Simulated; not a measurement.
# Molecular dynamics of hcp Mg, size series (36 atoms), part 2 of 2

Wanted: a short trajectory of hcp Mg, size series (36 atoms) with its pair distributions.

Kohn-Sham DFT, LDA, PAW (set soft_2), plane waves.

So far. Step 2 (Dynamics started at 400 K): Over the second half of 144 fs the temperature averages 254 K, rising from about 184 to 270 K (means over the first and last quarter of that half). The conserved energy stays within 0.029 meV/atom, peak to peak. The atoms reach a mean square displacement of 0.059 Å² at the end; the farthest move is 0.48 Å. The mean temperature of 254 K lies well off the 400 K of the input, so the thermostat hasn't yet brought the run to equilibrium.

## (4) Single point at the last frame

The last frame is solved once more, with the analyses that the dynamics left out.

Input file input.yaml:

```yaml
crystal:
  lattice:
    - [9.627, 0.0, 0.0]
    - [-4.8135, 8.33723, 0.0]
    - [0.0, 0.0, 10.422]
  atoms:
    - { symbol: Mg, position: [0.03234, 0.03134, 0.00179] }
    - { symbol: Mg, position: [0.11435, 0.21824, 0.26061] }
    - { symbol: Mg, position: [0.99763, 0.00957, 0.50376] }
    - { symbol: Mg, position: [0.13323, 0.23011, 0.73706] }
    [... 26 atom lines left out ...]
    - { symbol: Mg, position: [0.65471, 0.33511, 0.52997] }
    - { symbol: Mg, position: [0.78716, 0.53196, 0.74681] }
    - { symbol: Mg, position: [0.6364, 0.63629, 0.98592] }
    - { symbol: Mg, position: [0.76671, 0.87661, 0.2614] }
    - { symbol: Mg, position: [0.6552, 0.65985, 0.48946] }
    - { symbol: Mg, position: [0.76807, 0.88583, 0.74776] }
kpoints:
  mp_grid: { grid: [2, 2, 2] }
hamiltonian:
  xc: lda
scf:
  occupations: { method: fermi_dirac, width: 0.1 }
output:
  forces: true
  stress: true
  populations: intrinsic
  dos:
    method: { smearing: { sigma: 0.08 } }
    de: 0.1
    projected: { site_lists: { Mg: [Mg] } }
  eigenvalues: true
  write_density: true
  write_potential: true
  volumetric_format: npy
```

The run is started by

```bash
$ dft run input.yaml --threads 8 --pin off --max-ram 15872MiB --backend cpu --events-out ev --progress --plain --runs-dir out
```

The program printed:

```text
[...]
Crystal: 36 atoms, lattice volume = 836.496 Å³
Basis set: ecut = 420 eV, 16349 PW (Γ)
Bands: 216, of which v1, the nominal top of the filled ones, is band 180 counted from 1 (179 counted from 0)
Symmetry: 1 space group operations
[...]
k-points: 8
[...]
SCF iter   1: F=—  HF=-68454.596262 eV  |F-HF|=—  |Δ(HF+E_count)|=         —  Δρ=6.28e-3  dr2=1.50e-1  ethr=1.77e-3  ⟨swp⟩=8.6  Hψ=6894  notcnv=0  defer=18
[...]
SCF iter   7: F=-68454.454881 eV  HF=-68454.454881 eV  |F-HF|=5.72e-8  |Δ(HF+E_count)|=   9.33e-8  Δρ=2.34e-6  dr2=6.70e-8  ethr=2.78e-11  ⟨swp⟩=14.1  Hψ=12489  notcnv=0
SCF 1 converged in 7 iterations: F = -68454.454881 eV  dr2 = 6.70e-8
[...]
SCF converged after 7 iterations
Free energy (F): -68454.454881 eV
[...]
Internal energy: -68453.803277 eV  (E = F + TS)
E sigma→0 (E₀):  -68454.129079 eV
Entropy (-TS):   -0.651605 eV (-18.100 meV/atom)
Fermi energy:    5.304821 eV
[...]
--- Forces (eV/Å), atoms counted from 1 ---
  atom   1  Mg    -0.41028719    -0.70534075    -0.12215295
  atom   2  Mg    -0.42351096     0.25092685    -0.17001802
  atom   3  Mg     0.01888078    -0.31027870     0.03396543
  atom   4  Mg    -0.06523453    -0.44023347     0.25706224
  atom   5  Mg    -0.41965213    -0.01428260     0.36351344
  atom   6  Mg     0.43157383    -0.16734457     0.22736823
  atom   7  Mg     0.15432091     0.28099325    -0.50764395
  atom   8  Mg    -0.43789143     0.84990277    -0.29343403
  atom   9  Mg     0.01887244     0.05165727     0.15902869
  atom  10  Mg    -0.25456090    -0.17241114     0.12121441
  atom  11  Mg    -0.26272589    -0.37802531     0.29980565
  atom  12  Mg    -0.35494510    -0.24172173    -0.18552714
  atom  13  Mg     0.58595248     0.12787499    -0.02716688
  atom  14  Mg     0.51975463    -0.02803037    -0.14551262
[...]
atom  35  Mg     0.23576945     0.04369606     0.26798253
  atom  36  Mg     0.50594926     0.05314200     0.09760951
  max |Σ_I F_I| component: 1.31e-5 eV/Å
--- Stress (GPa, compression-positive) ---
       -1.420239       0.110519      -0.038159
        0.110519      -1.304407       0.020308
       -0.038159       0.020308      -1.302123
  P = ⅓ Tr σ = -1.3423 GPa (-13.423 kbar)
--- Band table (eV; the first three rows and the last of 8) ---
[...]
--- intrinsic populations: 36 sites ---
  site symbol       q [e]
     0     Mg      9.9395
     1     Mg      9.9323
     2     Mg      9.9097
[...]
35     Mg      9.9389
  spilling = 0.006400 (of n_electrons = 360.000000)
```

Elapsed: 17 s, on 8 threads of Arm Neoverse V2, shared host; peak memory 4.8 GiB.

Numbers from this run:

```yaml
free_energy: -68454.4549 eV
free_energy_per_atom: -1901.5126 eV/atom
scf_cycles: 7
pressure: -1.342 GPa
r_m_s_force_component: 0.3089 eV/Å
longest_force: 1 eV/Å
fermi_energy: 5.305 eV
levels_partly_filled_by_over_2_per_cent: 68
spilling_of_the_projection: 0.0064
```

Length of the force by element:

```
element  coordination  atoms  mean length of the force (eV/Å)  spread  least  most
     Mg           all     36                            0.502   0.186  0.151  1.00
```

States in the cell by windows of 0.5 eV, zero at the Fermi level; the larger projections on atomic orbitals stand beside the total:

```
from (eV)  to (eV)  total  Mg s
      -10       -7    0.0   0.0
       -7     -6.5    0.7   0.7
     -6.5       -6    3.2   3.2
       -6     -5.5    1.8   1.8
     -5.5       -5    3.4   3.3
       -5     -4.5    6.7   6.6
     -4.5       -4    2.7   2.6
       -4     -3.5    3.7   3.5
     -3.5       -3    8.2   7.4
       -3     -2.5    6.0   5.2
     -2.5       -2    4.9   3.9
       -2     -1.5   11.6   7.8
     -1.5       -1    3.0   0.7
       -1     -0.5    4.2   2.4
     -0.5        0   13.3   3.6
        0      0.5    9.1   3.8
      0.5        1    7.1   2.3
        1      1.5    7.5   2.0
      1.5        2    9.3   1.6
```

The curve was stored every 0.10 eV, coarse against its broadening of 0.08 eV, so these counts are rough.

The stored curve holds about 73 of the 360 electrons; the rest, give or take the few that broadening carries across the Fermi level, lie in deeper levels below its range.

The levels nearest the highest filled one (over half full), pooled over k-points and spins:

```
level less the highest filled one (eV)  occupation
                               -0.0455        1.24
                               -0.0372         1.2
                               -0.0283        1.16
                               -0.0025        1.03
                               -0.0013        1.02
                                     0        1.02
                                0.0278       0.878
                                0.0361       0.838
                                0.0423       0.808
                                0.0912       0.587
                                0.0982       0.558
                                 0.121       0.473
```

Electrostatic potential energy in the ab plane at fractional z = 0.747, with atoms of Mg within 0.2 Å of it. With pseudopotentials it is smooth inside the atoms' cores, unlike the true potential.

Ten even steps from '0' (-71 eV) to '9' (7 eV), each cell a mean:
```
999756899998645899998778999
996203899985104899974137999
973005899972027999840048999
974358999975579999731379999
987899999988899999877899999
999999999999999999999999999
999999999999999999999999999
999999999999988899999999999
999988999998545899999888999
998757899984004899997546899
985115899972027999973015899
961027999975579999861037999
863368999988899999864579999
987899999999999999988899999
999999999999999999999999999
999988999999999999999999999
998756899998778999999777899
996204899985237999986225899
973016899861037999971016999
974368999841379999851158999
987899999876899999876789999
999999999999999999999999999
999999999999999999999999999
999998999999988899999999999
```
Columns run along a (9.6 Å; values clipped at the 3rd and 97th percentile), rows up along b (9.6 Å). Atoms in or near the plane, at fractional coordinates: Mg at (0.13, 0.23), Mg at (0.12, 0.52), Mg at (0.13, 0.90), Mg at (0.44, 0.21), Mg at (0.46, 0.58), Mg at (0.47, 0.91), Mg at (0.79, 0.22), Mg at (0.79, 0.53), Mg at (0.77, 0.89).

Valence density in the ab plane at fractional z = 0.747, with atoms of Mg within 0.2 Å of it. It is the smooth field of the valence electrons, not physical close to the nuclei.

Ten steps, logarithmic in the rise over the least value, from '_' (0 e/Å³) to '@' (24 e/Å³), each cell a mean:
```
______::==--..__________==++==..________..::::..______
____==%%%%**..________++%%%%++..______::**%%**::______
__..##@@%%==________..##@@##--______..**@@@@**..______
__::**##==__________..==++::________::**%%**::________
____....____________________________..::::..__________
______________________________________________________
______________________________________________________
__________________________....________________________
______________________..==**==..____________..________
______--==::__________++@@%%++__________::++**--______
____++%%%%==________::##@@##--________::**@@%%==______
__--%%@@%%::________::++++::__________==%%@@##::______
__--**##==____________________________--++++::________
__..::..________________________________..____________
______________________________________________________
______________________________________________________
______::==--..__________::::..____________..--..______
____==%%%%**..______..++##**::__________==####==______
__..##@@%%==________==%%@@**..________--%%@@%%--______
__::****==________..++%%##--__________==##%%==________
____....____________::--..____________::--::__________
______________________________________________________
______________________________________________________
______________________________________________________
```
Columns run along a (9.6 Å), rows up along b (9.6 Å). Atoms in or near the plane, at fractional coordinates: Mg at (0.13, 0.23), Mg at (0.12, 0.52), Mg at (0.13, 0.90), Mg at (0.44, 0.21), Mg at (0.46, 0.58), Mg at (0.47, 0.91), Mg at (0.79, 0.22), Mg at (0.79, 0.53), Mg at (0.77, 0.89).

Local excerpt of 13 atoms (numbers count through the whole input) about Mg8, which bears the longest force; x, y, z are measured from there.

```
atom      x      y      z  distance (Å)  bonds     Fx     Fy  Fz (eV/Å)
 Mg8   0.00   0.00   0.00          0.00     12  -0.44   0.85      -0.29
 Mg4   1.49  -2.41  -0.20          2.84     12  -0.07  -0.44       0.26
 Mg5  -0.08  -1.59   2.44          2.92     12  -0.42  -0.01       0.36
 Mg7  -0.43  -1.63  -2.53          3.04     12   0.15   0.28      -0.51
Mg20   3.00   0.47  -0.23          3.04     12  -0.03  -0.41       0.05
Mg28  -1.78  -2.52  -0.08          3.09     12  -0.07   0.02       0.18
Mg21   1.37   1.16   2.53          3.10     12  -0.06   0.25       0.08
 Mg9  -1.94   1.26   2.33          3.28     12   0.02   0.05       0.16
Mg23   1.25   1.33  -2.73          3.29     12   0.09  -0.52       0.22
Mg32  -3.29   0.10  -0.10          3.30     12  -0.17   0.56       0.13
Mg24   1.43   3.24   0.08          3.54     12  -0.36  -0.39      -0.19
Mg12  -1.71   3.15  -0.02          3.58     12  -0.35  -0.24      -0.19
Mg11  -1.82   1.37  -2.86          3.65     12  -0.26  -0.38       0.30
```

The column of bonds counts only the pairs Mg-Mg within 3.88 Å; other neighbours, such as metal atoms beside each other in a compound, aren't counted, and periodic images can show an atom twice.

## (5) Another try, on a changed input

A doubtful change is made on purpose, to see how the program answers.

This step: Kohn-Sham DFT, LDA+U, PAW (set soft_2), plane waves.

input.yaml, the sections that differ from step 4:

```yaml
hamiltonian:
  xc: lda
  hubbard: { sites: [{ species: Mg, l: f, u_eff: 4.0 }] }
scf:
  occupations: { method: fermi_dirac, width: 0.1 }
  max_iter: 50
output:
  forces: true
# crystal, kpoints: as in step 4
```

The program printed:

```text
Error: inconsistent input (hamiltonian.hubbard.sites[].l, hamiltonian.hubbard.sites[].shell): the file of Mg doesn't list 4f, and it can't be added: PBE doesn't bind the shell 4f of the free atom, whose level lies at +1.07 eV. Type an atom or ion with it (hamiltonian.pseudopotentials.projection_atoms), take another file or name another shell
```

Wall time 0.07 s (8 threads); peak memory 0.12 GiB.

The program refused the input before any cycle.

The program's message: “Error: inconsistent input (hamiltonian.hubbard.sites[].l, hamiltonian.hubbard.sites[].shell): the file of Mg doesn't list 4f, and it can't be added: PBE doesn't bind the shell 4f of the free atom, who …”

The fault in the input: a U on a shell that isn't there (hamiltonian.hubbard = {"sites": [{"species": "Mg", "l": "f", "u_eff": 4.0}]}). The fix is to take out hamiltonian.hubbard.

## (6) What came out

- mean temperature, second half: 253.5 K
- temperature swing, second half: 43.8 K
- mean pressure, second half: -0.7191 GPa
- slope of the conserved energy against time, by least squares: 0.0677 meV/atom/ps
- free energy per atom: -1901.5126 eV/atom
- density: 1.737 g/cm³
- pressure: -1.342 GPa
- r.m.s. force component: 0.3089 eV/Å
- wall time of the 2 DFT runs: 83 s

**Reading.** Over the second half of 144 fs the temperature averages 254 K, rising from about 184 to 270 K (means over the first and last quarter of that half). The conserved energy stays within 0.029 meV/atom, peak to peak. The mean temperature of 254 K lies well off the 400 K of the input, so the thermostat hasn't yet brought the run to equilibrium. The run spans 0.14 ps, too short for its means to be equilibrium values. Counting bonds as in the table, all Mg atoms have 12 bonded neighbours. 68 levels are partly filled, by over 2 % (on the run's k-points), as in a metal.

What to keep in mind: The dynamics ran on a 1×1×1 mesh and the single point on 2×2×2, so their forces and energies differ by that too. The pressure of a single frame lacks the kinetic term, about 0.15 GPa here.

[Logs are printed without paths, hosts, clocks, repeated set-up lines and the standing remarks that a program may print on its own settings, such as how far it seeks lower states.]

[Hosts, paths, dates, database ids (printed as entryN), source tags and the programs' standing remarks are cut or masked in the printed files.]
